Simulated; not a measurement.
# TcBr2 (1T sheet): Hubbard U and Hund's J by constrained RPA, part 2 of 3

How strongly is the local Coulomb interaction screened in TcBr2 (1T sheet)?

Non-magnetic LDA, then constrained RPA, plane waves, PAW.

So far. Step 3 (Constrained RPA: Tc t2g, bands v3 to v1, 6×6×1 mesh …): On the Tc t2g shell, screening brings the on-site interaction from 11.7 eV down to U = 2.72 eV.

**4. Constrained RPA: Tc d, bands v3 to c2, 6×6×1 mesh, medium accuracy**

Level of this step: constrained RPA on LDA, plane waves, PAW.

Input file input.yaml:

```yaml
crystal:
  lattice:
    - [-2.40671528, 0.0, -2.40671528]
    - [0.0, 2.40671528, 2.40671528]
    - [17.46662, 17.46662, -17.46662]
  atoms:
    - { symbol: Tc, position: [0.0, 0.0, 0.3177617107] }
    - { symbol: Br, position: [0.3333333333, 0.6666666667, 0.3703525046] }
    - { symbol: Br, position: [0.6666666667, 0.3333333333, 0.2651709169] }
  periodic: [true, true, false]
kpoints:
  mp_grid: { grid: [12, 12, 1] }
hamiltonian:
  xc: lda
scf:
  occupations: { method: gaussian, width: 0.08 }
  n_extra_bands: 19
  max_iter: 150
  lower_state_search: "off"
output:
  crpa:
    kmesh: [6, 6, 1]
    target_bands: [v3, c2]
    projections: [{ species: Tc, l: d, shell: 4 }]
  local_orbitals:
    kmesh: [12, 12, 1]
    orbitals: [{ species: Tc, l: d, shell: 4 }]
    window: { bands: [v3, c2] }
    seedname: lo
```

The run is started by

```console
$ dft run input.yaml --threads 4 --pin off --max-ram 14745MiB --backend cpu --events-out ev --progress --plain --runs-dir out
```

Numbers of over 12 decimals in the logs are rounded to 6 here.

What it wrote:

```text
[...]
Crystal: 3 atoms, lattice volume = 303.515 Å³
Basis set: ecut = 500 eV, 7755 PW (Γ)
Bands: 34, of which v1, the nominal top of the filled ones, is band 15 counted from 1 (14 counted from 0)
Symmetry: 12 space group operations
[...]
k-points: 19 of 144
[...]
SCF iter   1: F=—  HF=-10669.902175 eV  |F-HF|=—  |Δ(HF+E_count)|=         —  Δρ=3.14e-2  dr2=6.99e0  ethr=3.10e-3  ⟨swp⟩=13.2  Hψ=5775  notcnv=0  defer=138
[...]
SCF iter   8: F=-10668.661244 eV  HF=-10668.661243 eV  |F-HF|=3.27e-7  |Δ(HF+E_count)|=   1.27e-5  Δρ=7.09e-6  dr2=7.73e-8  ethr=3.45e-10  ⟨swp⟩=19.8  Hψ=6938  notcnv=0
SCF 1 converged in 8 iterations: F = -10668.661244 eV  dr2 = 7.73e-8
[...]
cRPA screening: q 1/36
cRPA screening: q 2/36
cRPA screening: q 8/36 (q-point 3)
cRPA screening: q 14/36 (q-point 4)
cRPA screening: q 17/36 (q-point 8)
cRPA screening: q 23/36 (q-point 9)
cRPA screening: q 35/36 (q-point 15)
SCF converged after 8 iterations
Free energy (F): -10668.661244 eV
[...]
Internal energy: -10668.652704 eV  (E = F + TS)
E sigma→0 (E₀):  -10668.656974 eV
Entropy (-TS):   -0.008540 eV (-2.847 meV/atom)
Fermi energy:    -3.956605 eV
[...]
--- Band table (eV; the first three rows and the last of 19) ---
  k-point 0: bands = [... 11 lower, -6.8401, -5.6550, -5.4873, -5.4873, -2.8497, -2.8497, -1.3859, -0.5649, ... 15 higher]
  k-point 1: bands = [... 11 lower, -7.0798, -5.6392, -5.2722, -5.2396, -3.1407, -2.8844, -1.1014, -0.4136, ... 15 higher]
  k-point 2: bands = [... 11 lower, -7.4849, -5.7863, -4.9094, -4.8120, -3.4927, -2.9297, -0.4980, -0.0365, ... 15 higher]
  k-point 18: bands = [... 11 lower, -9.4732, -4.5162, -4.4709, -4.4709, -2.7365, -2.7365, 1.0762, 2.3149, ... 15 higher]
  the weakly bound empty levels are not read free of the cell's end (no_gap_told)
[...]
bands read: the sum over 34 bands ends inside a degenerate multiplet in 2 slots, whose members it reads at an even weight; the widest, k=14: bands 34 to 35 (counted from 1) at 1/2 each
  χ-basis size per q: N_G = 1084..1119
[...]
Site 0, 4D, 5 of 5 d orbitals (Wannier functions 1, 2, 3, 4, 5; wannier90's mr 1, 2, 3, 4, 5):
      screened: U = 3.5198 eV, U' = 2.9305 eV, J = 0.2695 eV
      screened d-shell averages: U_bar = F0 = 3.0484 eV, J_bar = 0.3874 eV
      screened, to within: U = 1.1e-2 eV, U' = 1.1e-2 eV, J = 4.9e-4 eV
      screened d-shell averages, to within: U_bar = 9.8e-3 eV, J_bar = 7.2e-4 eV
      bare: V = 11.2218 eV, V' = 10.3649 eV, J = 0.3703 eV
      bare d-shell averages: V_bar = F0 = 10.5363 eV, J_bar = 0.5417 eV
[...]
```

Run time: 3.9 min. Hardware: 4 threads of Arm Neoverse V1, shared host; peak memory 2 GiB.

This step gave:

* U: 3.520 eV
* U prime (inter-orbital): 2.931 eV
* J: 0.2695 eV
* bare V: 11.22 eV
* bare J: 0.3703 eV
* stated bound on U: 0.01069 eV
* U over bare V: 0.3137
* electrons in the window: 5.000
* head of the constrained inverse dielectric matrix: 0.6602
* least eigenvalue of the projection's overlap: 0.5272
* target functions: 5
* bands in the sums: 34
* r.m.s. miss of the model bands: 0.002174 eV
* width of the target bands: 4.601 eV
* weight of the projected orbitals in the window: 0.7546

On the Tc d shell, screening brings the on-site interaction from 11.2 eV down to U = 3.52 eV.

Kanamori averages over each shell's functions. Crpa shells, by row:

```
site  element  shell  orbitals  U (eV)  U' (eV)  J (eV)  bare V (eV)  bare V' (eV)  bare J (eV)  bound on U (eV)
   1       Tc     4D         5    3.52    2.931  0.2695        11.22         10.36       0.3703          0.01069
```

Density-density elements U_iijj, eV. U matrix, by row:

```
   orbital  Tc1 dz2  Tc1 dxz  Tc1 dyz  Tc1 dx2-y2  Tc1 dxy
   Tc1 dz2    3.226    2.985    2.985       2.639    2.784
   Tc1 dxz    2.985    3.716    3.052       2.851    3.052
   Tc1 dyz    2.985    3.052    3.716       2.851    3.052
Tc1 dx2-y2    2.639    2.851    2.851       3.226    3.053
   Tc1 dxy    2.784    3.052    3.052       3.053    3.716
```

Exchange elements U_ijji, eV. J matrix, by row:

```
   orbital  Tc1 dz2  Tc1 dxz  Tc1 dyz  Tc1 dx2-y2  Tc1 dxy
   Tc1 dz2        -    0.213    0.213       0.293    0.297
   Tc1 dxz    0.213        -    0.319       0.269    0.319
   Tc1 dyz    0.213    0.319        -       0.269    0.319
Tc1 dx2-y2    0.293    0.269    0.269           -    0.185
   Tc1 dxy    0.297    0.319    0.319       0.185        -
```

Projected local orbitals of the target window. The electronic bands at the labelled points (eV, zero at the Fermi level; # counts the bands kept):

```
  point     #1     #2     #3    #4    #5
      Γ  -1.70  -1.53  -1.53  1.11  1.11
halfway  -2.08  -0.61  -0.50  0.60  1.06
      M  -2.60  -0.01   0.28  1.30  2.00
halfway  -1.68  -0.12   0.04  0.84  1.84
      K  -0.56  -0.51  -0.51  1.22  1.22
halfway  -1.51  -1.11  -0.11  0.54  1.10
      Γ  -1.70  -1.53  -1.53  1.11  1.11
```

The same for Kohn-Sham, solved directly:

```
point     #1     #2     #3    #4    #5
    Γ  -1.70  -1.53  -1.53  1.11  1.11
    M  -2.60  -0.01   0.28  1.30  2.00
    K  -0.56  -0.51  -0.51  1.22  1.22
    Γ  -1.70  -1.53  -1.53  1.11  1.11
```

The first set of electronic bands as a text plot (rows in eV):

```
    1.9 |                 **********
    1.7 |               **          **       *****
    1.5 |                             **   **     **
    1.3 |             *********         *
    1.1 |*****    ******       ***      ***         **       ****
    0.9 | **  ****  **            *   **   **            *******
    0.8 |   **                     ***                ***  **
    0.6 |     **  **                         *****  **   **
    0.4 |       **                                **
    0.2 |                 *********          *******
    0.0 |               *************               **
   -0.2 |             **           *****   **
   -0.4 |           **                ***             ***
   -0.6 |         **                     **
   -0.8 |       **                      *  ****          **
   -1.0 |     **                      **     *******       **
   -1.2 |   **                       *         ***  *******
   -1.4 | **                                      **       *****
   -1.5 |***                        *               *******  ****
   -1.7 |*******                   *                       ******
   -1.9 |       **                *
   -2.1 |         **            **
   -2.3 |           ****       *
   -2.5 |               *******
         Γ                   M           K                      Γ
```

Onsite levels, by row:

```
   orbital  level less Fermi level (eV)
   Tc1 dz2                        1.058
   Tc1 dxz                       -0.822
   Tc1 dyz                       -0.822
Tc1 dx2-y2                        1.058
   Tc1 dxy                       -0.822
```

Largest distinct elements between sites. Hoppings, by row:

```
      from          to     cell  distance (Å)   t (eV)
   Tc1 dxy     Tc1 dxy    1 1 0         3.404  -0.5344
Tc1 dx2-y2  Tc1 dx2-y2  -1 -1 0         3.404  -0.1947
Tc1 dx2-y2  Tc1 dx2-y2  -2 -2 0         6.807   0.1543
   Tc1 dz2     Tc1 dz2    1 0 0         3.404  -0.1382
   Tc1 dyz     Tc1 dyz   -1 0 0         3.404   0.1209
   Tc1 dz2     Tc1 dxy  -1 -1 0         3.404   0.1138
   Tc1 dz2     Tc1 dz2    2 0 0         6.807   0.1022
   Tc1 dyz  Tc1 dx2-y2    0 1 0         3.404  -0.0986
Tc1 dx2-y2     Tc1 dz2    1 0 0         3.404   0.0978
   Tc1 dxy     Tc1 dz2   -1 1 0         5.895   0.0927
   Tc1 dz2  Tc1 dx2-y2   0 -2 0         6.807   0.0902
Tc1 dx2-y2     Tc1 dxz  -1 -2 0         5.895   0.0803
```

**5. Constrained RPA: Tc t2g + anion p, bands v9 to v1, 6×6×1 mesh, medium accuracy**

input.yaml, the sections that differ from step 4:

```yaml
output:
  crpa:
    kmesh: [6, 6, 1]
    target_bands: [v9, v1]
    projections:
      - { species: Tc, l: d, shell: 4, orbitals: [dxz, dyz, dxy] }
      - { species: Br, l: p, shell: 4 }
  local_orbitals:
    kmesh: [12, 12, 1]
    orbitals:
      - { species: Tc, l: d, shell: 4, orbitals: [dxz, dyz, dxy] }
      - { species: Br, l: p, shell: 4 }
    window: { bands: [v9, v1] }
    seedname: lo
# crystal, kpoints, hamiltonian, scf: as in step 4
```

What it wrote:

```text
[...]
Crystal: 3 atoms, lattice volume = 303.515 Å³
Basis set: ecut = 500 eV, 7755 PW (Γ)
Bands: 34, of which v1, the nominal top of the filled ones, is band 15 counted from 1 (14 counted from 0)
Symmetry: 12 space group operations
[...]
k-points: 19 of 144
[...]
SCF iter   1: F=—  HF=-10669.902175 eV  |F-HF|=—  |Δ(HF+E_count)|=         —  Δρ=3.14e-2  dr2=6.99e0  ethr=3.10e-3  ⟨swp⟩=13.2  Hψ=5775  notcnv=0  defer=138
[...]
SCF iter   8: F=-10668.661244 eV  HF=-10668.661243 eV  |F-HF|=3.27e-7  |Δ(HF+E_count)|=   1.27e-5  Δρ=7.09e-6  dr2=7.73e-8  ethr=3.45e-10  ⟨swp⟩=19.8  Hψ=6938  notcnv=0
SCF 1 converged in 8 iterations: F = -10668.661244 eV  dr2 = 7.73e-8
[...]
cRPA screening: q 1/36
cRPA screening: q 2/36
cRPA screening: q 6/36 (q-point 3)
cRPA screening: q 10/36 (q-point 4)
cRPA screening: q 12/36 (q-point 8)
cRPA screening: q 14/36 (q-point 9)
cRPA screening: q 18/36 (q-point 10)
cRPA screening: q 22/36 (q-point 11)
cRPA screening: q 26/36 (q-point 12)
cRPA screening: q 28/36 (q-point 15)
cRPA screening: q 30/36 (q-point 16)
cRPA screening: q 34/36 (q-point 17)
cRPA screening: q 36/36 (q-point 22)
SCF converged after 8 iterations
Free energy (F): -10668.661244 eV
[...]
Internal energy: -10668.652704 eV  (E = F + TS)
E sigma→0 (E₀):  -10668.656974 eV
Entropy (-TS):   -0.008540 eV (-2.847 meV/atom)
Fermi energy:    -3.956605 eV
[...]
--- Band table (eV; the first three rows and the last of 19) ---
  k-point 0: bands = [... 11 lower, -6.8401, -5.6550, -5.4873, -5.4873, -2.8497, -2.8497, -1.3859, -0.5649, ... 15 higher]
  k-point 1: bands = [... 11 lower, -7.0798, -5.6392, -5.2722, -5.2396, -3.1407, -2.8844, -1.1014, -0.4136, ... 15 higher]
  k-point 2: bands = [... 11 lower, -7.4849, -5.7863, -4.9094, -4.8120, -3.4927, -2.9297, -0.4980, -0.0365, ... 15 higher]
  k-point 18: bands = [... 11 lower, -9.4732, -4.5162, -4.4709, -4.4709, -2.7365, -2.7365, 1.0762, 2.3149, ... 15 higher]
  the weakly bound empty levels are not read free of the cell's end (no_gap_told)
[...]
χ-basis size per q: N_G = 1084..1119
[...]
Each shell's averages of U are screened by what lies outside the whole window alone: parameters of one model of all the shells.
    Site 0, 4D, 3 of 5 d orbitals (Wannier functions 1, 2, 3; wannier90's mr 2, 3, 5):
      screened: U = 3.2166 eV, U' = 2.4353 eV, J = 0.3660 eV
      screened, to within: U = 5.9e-3 eV, U' = 5.9e-3 eV, J = 7.3e-4 eV
      bare: V = 13.7405 eV, V' = 12.6314 eV, J = 0.5379 eV
    Site 1, 4P, 3 of 3 p orbitals (Wannier functions 4, 5, 6; wannier90's mr 1, 2, 3):
      screened: U = 3.8051 eV, U' = 2.8785 eV, J = 0.3636 eV
      screened, to within: U = 7.3e-3 eV, U' = 7.3e-3 eV, J = 6.0e-4 eV
      bare: V = 11.7608 eV, V' = 10.1954 eV, J = 0.5823 eV
    Site 2, 4P, 3 of 3 p orbitals (Wannier functions 7, 8, 9; wannier90's mr 1, 2, 3):
      screened: U = 3.8051 eV, U' = 2.8785 eV, J = 0.3636 eV
      screened, to within: U = 7.3e-3 eV, U' = 7.3e-3 eV, J = 6.0e-4 eV
      bare: V = 11.7608 eV, V' = 10.1954 eV, J = 0.5823 eV
[...]
```

Elapsed: 7.6 min, on 4 threads; peak memory 2.1 GiB; 30 min of CPU time.

This step gave:

| Quantity | Value |
| --- | --- |
| U | 3.217 eV |
| U prime (inter-orbital) | 2.435 eV |
| J | 0.3660 eV |
| bare V | 13.74 eV |
| bare J | 0.5379 eV |
| stated bound on U | 0.005856 eV |
| U over bare V | 0.2341 |
| electrons in the window | 17.00 |
| head of the constrained inverse dielectric matrix | 0.5414 |
| least eigenvalue of the projection's overlap | 0.5186 |
| target functions | 9 |
| bands in the sums | 30 |
| r.m.s. miss of the model bands | 9.58e-4 eV |
| width of the target bands | 8.223 eV |
| weight of the projected orbitals in the window | 0.9608 |

On the Tc t2g shell, screening brings the on-site interaction from 13.7 eV down to U = 3.22 eV.

Kanamori averages over each shell's functions. Crpa shells, by row:

```
site  element  shell  orbitals  U (eV)  U' (eV)  J (eV)  bare V (eV)  bare V' (eV)  bare J (eV)  bound on U (eV)
   1       Tc     4D         3   3.217    2.435   0.366        13.74         12.63       0.5379         0.005856
   2       Br     4P         3   3.805    2.878  0.3636        11.76          10.2       0.5823         0.007282
   3       Br     4P         3   3.805    2.878  0.3636        11.76          10.2       0.5823         0.007282
```

Projected local orbitals of the target window. The electronic bands at the labelled points (eV, zero at the Fermi level; # counts the bands kept):

```
  point     #6     #7     #8     #9
      Γ  -2.88  -1.70  -1.53  -1.53
halfway  -3.83  -2.08  -0.61  -0.50
      M  -4.04  -2.60  -0.01   0.28
halfway  -4.98  -1.68  -0.12   0.04
      K  -5.52  -0.56  -0.51  -0.51
halfway  -4.27  -1.51  -1.11  -0.11
      Γ  -2.88  -1.70  -1.53  -1.53
```

The same for Kohn-Sham, solved directly:

```
point     #6     #7     #8     #9
    Γ  -2.88  -1.70  -1.53  -1.53
    M  -4.04  -2.60  -0.01   0.28
    K  -5.52  -0.56  -0.51  -0.51
    Γ  -2.88  -1.70  -1.53  -1.53
```

The first set of electronic bands as a text plot (rows in eV):

```
    0.1 |               *************        *******
   -0.2 |           ******        ******   **       **
   -0.6 |       ****                    *****         *****
   -0.9 |     ****                    ***  *********       **
   -1.3 | ****                       *         *****************
   -1.6 |*****                     **               *************
   -2.0 |     ******              *
   -2.3 |           ****       ***
   -2.6 |               *******
   -3.0 |***                                                 ****
   -3.3 |   ****                                           *****
   -3.7 |   **  ****                                     **
   -4.0 |           ***********                       ***  **
   -4.3 |   ********           *                    **   ****
   -4.7 |***        **          **             *****  *****  ****
   -5.0 |***********  ****************       **     *****  ******
   -5.4 | **        ************   *  *********   **     **  ***
   -5.7 |   **    **            ******************    ***  **
   -6.1 |     **    **************   *       **   ****   **
   -6.4 |       ****                  **   **       *****
   -6.7 |       ************************************  ***
   -7.1 |     **      **              ***  *******       ****
   -7.4 |*****                      **                       ****
   -7.8 |               ************
         Γ                   M           K                      Γ
```

(Continued in part 3 of 3.)

[Paths, hosts, dates, memory and timing lines, banners, echoed tables and standing remarks are left out of the program output.]

[Logs are printed without paths, hosts, clocks, repeated set-up lines and the standing remarks that a program may print on its own settings, such as how far it seeks lower states.]

[Runs of the session that timed out or met a known fault of the program may be left out.]

[Hosts, paths, dates, database ids (printed as entryN), source tags and the programs' standing remarks are cut or masked in the printed files.]
